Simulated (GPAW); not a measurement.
# Calculated records

```json
{"subject": "Ballistic transport through an Al chain with a Si atom bridging one bond, from relaxation to T(E)", "lattice_ang": [[9.0, 0.0, 0.0], [0.0, 9.0, 0.0], [0.0, 0.0, 33.8]], "atoms": [["Al", 0.5, 0.5, 0.0355], ["Al", 0.5, 0.5, 0.1065], ["Al", 0.5, 0.5, 0.1775], ["Al", 0.5, 0.5, 0.2485], ["Al", 0.5, 0.5, 0.3195], ["Al", 0.5, 0.5, 0.3905], ["Al", 0.6315, 0.5, 0.4576], ["Si", 0.8368, 0.5, 0.5], ["Al", 0.6315, 0.5, 0.5424], ["Al", 0.5, 0.5, 0.6095], ["Al", 0.5, 0.5, 0.6805], ["Al", 0.5, 0.5, 0.7515], ["Al", 0.5, 0.5, 0.8225], ["Al", 0.5, 0.5, 0.8935], ["Al", 0.5, 0.5, 0.9645]], "method": "GPAW LCAO, PAW setups; Landauer transmission from Green's functions with principal layers (ASE), zero bias (and 2 further levels or steps)", "program": "GPAW 26.7.0", "settings_of_one_run": "DZP basis, PBE, grid spacing 0.2 Å, smearing width 0.1 eV, energies (-2, 2, 0.025) eV, broadening 0.0001 eV, 1×1×3 SCF mesh, 12 k-points along the leads, period 9.6 Å, temperature 300 K, bias (0.1, 0.2, 0.5, 1, 1.5, 2) V", "cost": "7 runs, 20 min in all on 1 thread of Arm Neoverse V2, shared host (the runs of this entry)", "notes": "The leads kept an estimated spacing and the cell its length, so the junction may be under some tension or compression. The geometry comes from the orbital basis, which tends to overbind, and kept the symmetry of the start, so a structure of lower symmetry may lie lower. The currents use the zero-bias T(E) throughout, which holds only while the bias is small against the distance to the nearest feature.", "results": {"conductance": "1.05 G₀", "transmission_at_the_fermi_level_mean_of_the_spins": "1.06", "thermopower": "-1.64 μV/K", "open_channels_of_the_lead_there": "2"}}
```

[Logs are printed without paths, hosts, clocks, repeated set-up lines and the standing remarks that a program may print on its own settings, such as how far it seeks lower states.]

[Hosts, paths, dates, database ids (printed as entryN), source tags and the programs' standing remarks are cut or masked in the printed files.]
